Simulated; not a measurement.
```
Ca2La, from a guessed structure to a relaxed one
1.0
     6.16268    0.00000    0.00000
    -3.08134    5.33704    0.00000
     0.00000    0.00000    3.65127
La Ca
1 2
Direct
  0.00000 0.00000 0.00000
  0.66667 0.33333 0.50000
  0.33333 0.66667 0.50000
# method: DFT, PBE, plane-wave PAW, default files, scalar-relativistic, no spin, cell and ions relaxed at zero pressure (and 1 further level or step)
# program: unnamed code
# settings of one run: cutoff 420 eV, 6×6×7 k-mesh, Fermi-Dirac occupations, smearing width 0.05 eV
# cost: 2 runs, 12 s in all on 4 threads of Arm Neoverse V1, shared host (the runs of this entry)
# notes: Bands cross the Fermi level, so it is a metal or semimetal at this level. The electron count is odd, which forces that without spin polarisation or a larger cell. Spin-orbit coupling is left out, which can matter for elements this heavy.
# space group, relaxed: P6/mmm
# conventional cell: a = 6.163, b = 6.163, c = 3.651 Å; α = 90.0°, β = 90.0°, γ = 120.0°
# volume per atom: 40.03 Å³ (guess 34.99)
```

[Logs are printed without paths, hosts, clocks, repeated set-up lines and the standing remarks that a program may print on its own settings, such as how far it seeks lower states.]

[Hosts, paths, dates, database ids (printed as entryN), source tags and the programs' standing remarks are cut or masked in the printed files.]
